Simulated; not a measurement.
# Ag(100) / 2 layers LiF / Ag(100): current against voltage, part 2 of 2

Wanted: I(V), the biased transmission and the potential profile of Ag(100) / 2 layers LiF / Ag(100).

unnamed code; plane-wave DFT, PBE+D3(BJ), PAW files; relaxation of a short slab with its lowest layers held; PAW set soft_1 (the session's first sound run).

So far. Step 2 (Relaxation of a short slab): The largest force component on a free atom ends at 0.017 eV/Å, under the tolerance of 0.03, after 5 steps.

## 3. The bias sweep

Bulk layers are now laid under and over the relaxed middle, so that the leads repeat exactly. The density is solved on a 7×7 mesh with one point along the slab's normal, since vacuum closes the cell; the transmission takes a finer 18×18 mesh, because tunnelling weighs small parts of the zone. The current is taken at 300 K, and the energy step of 0.036 eV resolves that Fermi function; the density is filled with the wider smearing of 0.1 eV, which the coarser mesh needs. The outer part of each lead acts as a reservoir.

This step: plane-wave DFT, PBE, PAW files; density and current solved under bias between two reservoirs (Landauer), middle relaxed in a short slab, bulk layers laid on; PAW set soft_1.

System of this step: Ag(100) / 2 layers LiF / Ag(100). The cell holds 29 atoms: 25 Ag, 2 F and 2 Li. Its edges and angles: a = 2.889 Å, b = 2.889 Å, c = 68.371 Å, α = 90.0°, β = 90.0°, γ = 90.0°. It derives from LiF and Ag. Regions: left lead, 13 atoms (13 Ag); barrier, 4 atoms (2 F and 2 Li); right lead, 12 atoms (12 Ag). Vacuum lies along c.

input.yaml reads:

```yaml
crystal:
  lattice:
    - [2.8893797293, 0.0, 0.0]
    - [0.0, 2.8893797293, 0.0]
    - [0.0, 0.0, 68.3712930735]
  atoms:
    - { symbol: Ag, position: [0.0, 0.0, 0.1023821502] }
    - { symbol: Ag, position: [0.5, 0.5, 0.1322645747] }
    - { symbol: Ag, position: [0.0, 0.0, 0.1621469992] }
    - { symbol: Ag, position: [0.5, 0.5, 0.1920294236] }
    - { symbol: Ag, position: [0.0, 0.0, 0.2219118481] }
    - { symbol: Ag, position: [0.5, 0.5, 0.2517942725] }
    - { symbol: Ag, position: [0.0, 0.0, 0.281676697] }
    - { symbol: Ag, position: [0.5, 0.5, 0.3115591214] }
    - { symbol: Ag, position: [0.0, 0.0, 0.3414415459] }
    - { symbol: Ag, position: [0.5, 0.5, 0.3713239703] }
    - { symbol: Ag, position: [0.0, 0.0, 0.4012063948] }
    - { symbol: Ag, position: [0.5, 0.5, 0.4312585948] }
    - { symbol: Ag, position: [0.0, 0.0, 0.4608574723] }
    - { symbol: F, position: [0.0, 0.0, 0.5005243958] }
    - { symbol: Li, position: [0.5, 0.5, 0.5006406523] }
    - { symbol: F, position: [0.5, 0.5, 0.5295787926] }
    - { symbol: Li, position: [0.0, 0.0, 0.5294275021] }
    - { symbol: Ag, position: [0.5, 0.5, 0.5692123752] }
    - { symbol: Ag, position: [0.0, 0.0, 0.5987936052] }
    - { symbol: Ag, position: [0.5, 0.5, 0.6286760297] }
    - { symbol: Ag, position: [0.0, 0.0, 0.6585584541] }
    - { symbol: Ag, position: [0.5, 0.5, 0.6884408786] }
    - { symbol: Ag, position: [0.0, 0.0, 0.718323303] }
    - { symbol: Ag, position: [0.5, 0.5, 0.7482057275] }
    - { symbol: Ag, position: [0.0, 0.0, 0.7780881519] }
    - { symbol: Ag, position: [0.5, 0.5, 0.8079705764] }
    - { symbol: Ag, position: [0.0, 0.0, 0.8378530008] }
    - { symbol: Ag, position: [0.5, 0.5, 0.8677354253] }
    - { symbol: Ag, position: [0.0, 0.0, 0.8976178498] }
kpoints:
  mp_grid: { grid: [7, 7, 1] }
hamiltonian:
  xc: pbe
  pseudopotentials: { kind: paw, paw: { folder: soft_1 } }
scf:
  occupations: { method: fermi_dirac, width: 0.1 }
  max_iter: 80
output:
  current_voltage:
    leads: [[4, 6], [23, 25]]
    bias: [0.25, 0.5, 1.0]
    kmesh: [18, 18]
    de: 0.036
    electrode_ends: [12, 17]
  write_potential: true
  write_density: true
  volumetric_format: npy
  elf: true
```

Started as:

```console
$ dft run input.yaml --threads 4 --pin off --max-ram 15360MiB --backend cpu --events-out ev --progress --plain --runs-dir out
```

Numbers of over 12 decimals in the logs are rounded to 6 here.

Log:

```text
[...]
Crystal: 29 atoms, lattice volume = 570.799 Å³
Basis set: ecut = 420 eV, 11089 PW (Γ)
Bands: 297, of which v1, the nominal top of the filled ones, is band 248 counted from 1 (247 counted from 0)
Symmetry: 8 space group operations
[...]
k-points: 10 of 49
[...]
SCF iter   1: F=—  HF=-191804.472766 eV  |F-HF|=—  |Δ(HF+E_count)|=         —  Δρ=6.78e-2  dr2=5.84e1  ethr=3.10e-3  ⟨swp⟩=5.3  Hψ=9601  notcnv=0  defer=175
[...]
SCF iter  11: F=-191795.924283 eV  HF=-191795.924283 eV  |F-HF|=9.02e-10  |Δ(HF+E_count)|=   1.95e-8  Δρ=1.53e-6  dr2=1.81e-8  ethr=2.02e-11  ⟨swp⟩=13.8  Hψ=13916  notcnv=0
SCF 1 converged in 11 iterations: F = -191795.924283 eV  dr2 = 1.81e-8
[...]
bias +0 V, iteration  1: dr2 6.14e-2 eV, mean Fermi level 12.4151 eV
bias +0 V, iteration  2: dr2 6.42e-3 eV, mean Fermi level 12.4106 eV
bias +0 V, iteration  3: dr2 1.93e-4 eV, mean Fermi level 12.4128 eV
bias +0 V, iteration  4: dr2 2.76e-5 eV, mean Fermi level 12.4132 eV
bias +0 V, iteration  5: dr2 4.21e-6 eV, mean Fermi level 12.4135 eV
bias +0 V, iteration  6: dr2 5.20e-7 eV, mean Fermi level 12.4137 eV
bias +0 V, iteration  7: dr2 2.51e-8 eV, mean Fermi level 12.4138 eV
bias +0.25 V, iteration  1: dr2 9.68e0 eV, mean Fermi level 12.4128 eV
bias +0.25 V, iteration  2: dr2 1.38e0 eV, mean Fermi level 12.4111 eV
bias +0.25 V, iteration  3: dr2 2.75e-2 eV, mean Fermi level 12.4101 eV
bias +0.25 V, iteration  4: dr2 3.64e-4 eV, mean Fermi level 12.4100 eV
bias +0.25 V, iteration  5: dr2 6.22e-5 eV, mean Fermi level 12.4099 eV
bias +0.25 V, iteration  6: dr2 8.91e-6 eV, mean Fermi level 12.4100 eV
bias +0.25 V, iteration  7: dr2 6.90e-7 eV, mean Fermi level 12.4100 eV
bias +0.25 V, iteration  8: dr2 4.28e-8 eV, mean Fermi level 12.4100 eV
bias +0.5 V, iteration  1: dr2 1.84e-6 eV, mean Fermi level 12.4062 eV
bias +0.5 V, iteration  2: dr2 1.57e-7 eV, mean Fermi level 12.4061 eV
bias +0.5 V, iteration  3: dr2 4.15e-8 eV, mean Fermi level 12.4060 eV
bias +1 V, iteration  1: dr2 1.61e-5 eV, mean Fermi level 12.3983 eV
bias +1 V, iteration  2: dr2 1.24e-6 eV, mean Fermi level 12.3984 eV
bias +1 V, iteration  3: dr2 3.68e-7 eV, mean Fermi level 12.3985 eV
bias +1 V, iteration  4: dr2 4.55e-8 eV, mean Fermi level 12.3986 eV
transmission: 220 of 2200 steps passed
transmission: 440 of 2200 steps passed
[...]
transmission: 2200 of 2200 steps passed
[...]
SCF converged after 11 iterations
Free energy (F): -191795.924283 eV
[...]
Internal energy: -191795.750153 eV  (E = F + TS)
E sigma→0 (E₀):  -191795.837218 eV
Entropy (-TS):   -0.174130 eV (-6.004 meV/atom)
Fermi energy:    12.409561 eV
[...]
--- Band table (eV; the first three rows and the last of 10) ---
  k-point 0: bands = [... 244 lower, 9.5461, 9.5461, 9.5862, 9.5862, 9.6080, 9.6080, 9.7990, 10.0779, ... 45 higher]
  k-point 1: bands = [... 244 lower, 9.5274, 9.5492, 9.5537, 9.5766, 9.8453, 10.1174, 10.6054, 10.8869, ... 45 higher]
  k-point 2: bands = [... 244 lower, 9.5015, 9.6893, 10.0352, 10.4122, 10.8757, 11.2471, 11.8292, 12.1674, ... 45 higher]
  k-point 9: bands = [... 244 lower, 14.6484, 14.9654, 14.9678, 15.0564, 15.2438, 15.4902, 15.6435, 15.6482, ... 45 higher]
--- Current–voltage curve ---
  leads      : [4, 6] from 7.00 to 27.43 and [23, 25] from 40.94 to 61.37 Å, reservoirs outside 20.00 and 48.37
  electrodes : end at 31.51 and 38.92 Å
  density    : 326 bands, filled at a thermal energy of 1.000e-1 eV; current at 300 K
  bias (V)   current (A)   every other point   every other energy   edges, levels   drop (V)   electrons moved   misfit (meV)   iterations
        +0      0.0000e0            0.0000e0             0.0000e0        0.0000e0     +0.000            0.00e0           68.4   7
     +0.25     2.5894e-8           2.7441e-8            2.5907e-8      3.4545e-14     +0.248           2.30e-3           68.0   8
      +0.5     5.1853e-8           5.5187e-8            5.1852e-8      1.7989e-12     +0.497           4.61e-3           67.4   3
        +1     1.0095e-7           1.0304e-7            1.0095e-7      8.6696e-12     +0.993           9.22e-3           66.5   4
  At 0 V the conductance is 1.0267e-7 S, 1.2297e12 S/m².
```

It took 11 min on 4 threads of Arm Neoverse V2, shared host; peak memory 4.6 GiB; 41 min of CPU time.

The column dr2 measures how far the density is from self-consistency, as an energy; F and HF (Harris–Foulkes) agree once it is small.

This run has no spin polarisation although its electron count is odd.

This step gave:

```yaml
free_energy: -191795.9243 eV
energy_at_zero_smearing: -191795.8372 eV
fermi_energy: 12.41 eV
conductance_at_0_v: 1.23e12 S/m²
conductance_at_0_v_per_cell: 0.001325 G₀
current_at_0p25_v: 2.59e-8 A
voltage_drop_at_0p25_v: 0.2483 V
current_at_0p5_v: 5.19e-8 A
voltage_drop_at_0p5_v: 0.4966 V
current_at_1_v: 1.01e-7 A
voltage_drop_at_1_v: 0.9933 V
cell_area: 8.349 Å²
i_v_at_the_lowest_positive_bias_per_cell: 0.001337 G₀
```

Cell area 8.349 Å². The current through one cell, I by bias:

```tsv
bias (V)	current through one cell, I (nA)
0.000	0
0.250	25.9
0.500	51.9
1.000	101
```

Curves for up to five of the biases; the window between the two Fermi levels is ±V/2. Transmission per spin, zone mean against energy, zero at the mean Fermi level; read off at these points:

```tsv
energy (eV)	0 V	0.25 V	0.5 V	1 V
-0.792	-	-	-	0.00111
-0.684	-	-	-	0.00112
-0.576	-	-	-	0.00115
-0.468	-	-	0.00115	0.00116
-0.324	-	0.00121	0.00125	0.00122
-0.216	0.00125	0.00125	0.00123	0.00122
-0.108	0.00130	0.00128	0.00128	0.00128
-0.036	0.00137	0.00132	0.00132	0.00132
0.000	0.00129	0.00134	0.00133	0.00130
0.108	0.00139	0.00135	0.00139	0.00135
0.216	0.00145	0.00145	0.00148	0.00132
0.324	-	0.00153	0.00146	0.00139
0.468	-	-	0.00148	0.00144
0.576	-	-	-	0.00153
0.684	-	-	-	0.00165
0.792	-	-	-	0.00179
```

Open channels of the leads at 0 V, zone mean against energy, zero at the Fermi level:

```tsv
energy (eV)	channels left	channels right
-0.288	0.892	0.892
-0.252	0.904	0.904
-0.216	0.904	0.904
-0.180	0.904	0.904
-0.144	0.904	0.904
-0.108	0.904	0.904
-0.072	0.892	0.904
-0.036	0.904	0.904
0.000	0.904	0.929
0.036	0.929	0.929
0.072	0.929	0.929
0.108	0.954	0.954
0.144	0.954	0.954
0.180	0.954	0.954
0.216	0.954	0.954
0.252	0.941	0.929
0.288	0.929	0.929
```

Table of Hartree potential energy less that at 0 V, planar mean by z:

```tsv
z (Å)	0.25 V (eV)	0.5 V (eV)	1 V (eV)
2	0.0424	0.0856	0.171
4	0.0878	0.176	0.353
6	0.120	0.240	0.480
8	0.120	0.241	0.481
10	0.121	0.241	0.483
12	0.121	0.242	0.484
14	0.121	0.242	0.484
16	0.121	0.241	0.483
18	0.121	0.241	0.482
20	0.120	0.241	0.482
22	0.121	0.242	0.485
24	0.121	0.242	0.484
26	0.121	0.242	0.483
28	0.121	0.241	0.482
30	0.119	0.237	0.475
32	0.120	0.240	0.481
34	0.0489	0.0975	0.195
36	-0.0412	-0.0826	-0.165
38	-0.122	-0.245	-0.488
40	-0.125	-0.251	-0.502
42	-0.128	-0.256	-0.512
44	-0.128	-0.257	-0.514
46	-0.128	-0.256	-0.512
48	-0.128	-0.255	-0.510
50	-0.126	-0.253	-0.506
52	-0.128	-0.256	-0.512
54	-0.129	-0.258	-0.515
56	-0.130	-0.260	-0.519
58	-0.129	-0.259	-0.517
60	-0.129	-0.258	-0.514
62	-0.129	-0.258	-0.516
64	-0.103	-0.206	-0.415
66	-0.0578	-0.115	-0.235
68	-0.0119	-0.0233	-0.0492
```

Electrostatic potential energy in the ca plane at fractional y = 0.000, with atoms of Ag and F and Li within 0.2 Å of it. With pseudopotentials it is smooth inside the atoms' cores, unlike the true potential.

Ten even steps from '0' (-17 eV) to '9' (16 eV), each cell a mean:
```
99950330389800068400489999999503304899996124
99973002699974699755799999999730027999998410
99997657899999999988999999999975579999999865
99999889999999999999999999999998899999999988
99998878999999999999999999999987789999999887
99985224899998899877899999999852258999998632
99961110589930288622689999999611105999997201
99940561389700058300389999998405603899995047
```
Columns run along c (16.0 Å, from fractional 0.43 to 0.67 of the cell; values clipped at the 3rd and 97th percentile), rows up along a (2.9 Å). Atoms in or near the plane, at fractional coordinates: Ag at (0.46, 0.00), F at (0.50, 0.00), Li at (0.53, 0.00), Ag at (0.60, 0.00), Ag at (0.66, 0.00).

Valence density in the ca plane at fractional y = 0.000, with atoms of Ag and F and Li within 0.2 Å of it. It is the smooth field of the valence electrons, not physical close to the nuclei.

Ten steps, logarithmic in the rise over the least value, from '0' (0 e/Å³) to '9' (20 e/Å³), each cell a mean:
```
00012589852100014798621147862146500000000147
00011356631100012566410024431002100000001135
11111123211111111233100001110000000000111112
11111111111111111111100000000000000000111111
11111112111111111122100000100000000000111111
11111245421111112454310012321000000000011124
00011478742100013687520136642024300000000147
00012589962100015899731158863157610000000258
```
Columns run along c (16.0 Å, from fractional 0.36 to 0.60 of the cell), rows up along a (2.9 Å). Atoms in or near the plane, at fractional coordinates: Ag at (0.40, 0.00), Ag at (0.46, 0.00), F at (0.50, 0.00), Li at (0.53, 0.00).

ELF in the ca plane at fractional y = 0.000, with atoms of Ag and F and Li within 0.2 Å of it. It is the smooth field of the valence electrons, not physical close to the nuclei.

Values in units of 1e-1, 5 rows by 16 columns, each cell a mean:
```
1.7 2.0 5.4 3.5 1.6 1.9 5.2 3.8 3.1 7.6 3.8 4.8 0.5 1.6 1.9 3.5
1.7 1.8 2.6 2.1 1.7 1.8 2.5 2.2 1.2 4.6 1.3 0.2 0.4 1.6 1.8 2.1
1.7 1.9 1.7 1.9 1.7 1.8 1.8 1.7 0.5 0.8 0.3 0.3 0.4 1.6 1.8 1.8
1.7 1.8 3.5 2.5 1.7 1.8 3.4 2.7 1.9 6.7 2.2 0.3 0.3 1.6 1.8 2.5
1.6 2.1 6.3 3.9 1.6 2.0 6.0 4.3 3.4 7.0 4.2 7.4 0.7 1.6 1.9 3.8
```
Columns run along c (16.0 Å, from fractional 0.36 to 0.60 of the cell), rows up along a (2.9 Å). Atoms in or near the plane, at fractional coordinates: Ag at (0.40, 0.00), Ag at (0.46, 0.00), F at (0.50, 0.00), Li at (0.53, 0.00).

The biased cycles converged, and the potential of a lead differs from one period to the next by at most 68 meV, more than the few hundredths of an eV wanted.

By hand: at 1 V the transmission averages 0.00131 per spin between −V/2 and V/2, so I ≈ G0 T V = 7.748×10⁻⁵ S × 0.00131 × 1 V = 1.0e-7 A, against 1.0e-7 A from the program's sum.

## 4. Differences of the sweep

This step: plane-wave DFT, PBE, PAW files; density and current solved under bias between two reservoirs (Landauer), differences of the sweep; PAW set soft_1.

dI/dV by differences against bias:

```tsv
bias (V)	dI/dV by differences (G0 a cell)
0.125	0.00134
0.375	0.00134
0.750	0.00127
```

## 5. Results

```
conductance at 0 V        : 1.2e12 S/m²
current density at 0.25 V : 3.10e11 A/m²
current density at 0.5 V  : 6.21e11 A/m²
current density at 1 V    : 1.21e12 A/m²
voltage drop at 1 V       : 0.993 V
```

**Reading.** The junction passes 1.2e12 A/m² at 1 V and has a conductance of 1.2e12 S/m² at 0 V. With 0.0013 G0 per surface cell the junction is in the tunnelling regime. 99.3 % of the bias falls between the cuts in the two leads at 1 V, the rest at the reservoirs. I/V changes by a factor of 0.97 from 0.25 to 1 V: the curve is close to ohmic. The leads' potential fails to repeat by up to 68 meV, more than the few hundredths of an eV wanted. On every other k-point the current differs by up to 6.4 % (at 0.5 V), a sign, though no proof, that the mesh serves. A semilocal functional makes the barrier's gap too small, which is expected to leave the current too high. The LiF is strained by 1.5 % in plane.

[Logs are printed without paths, hosts, clocks, repeated set-up lines and the standing remarks that a program may print on its own settings, such as how far it seeks lower states.]

[Hosts, paths, dates, database ids (printed as entryN), source tags and the programs' standing remarks are cut or masked in the printed files.]
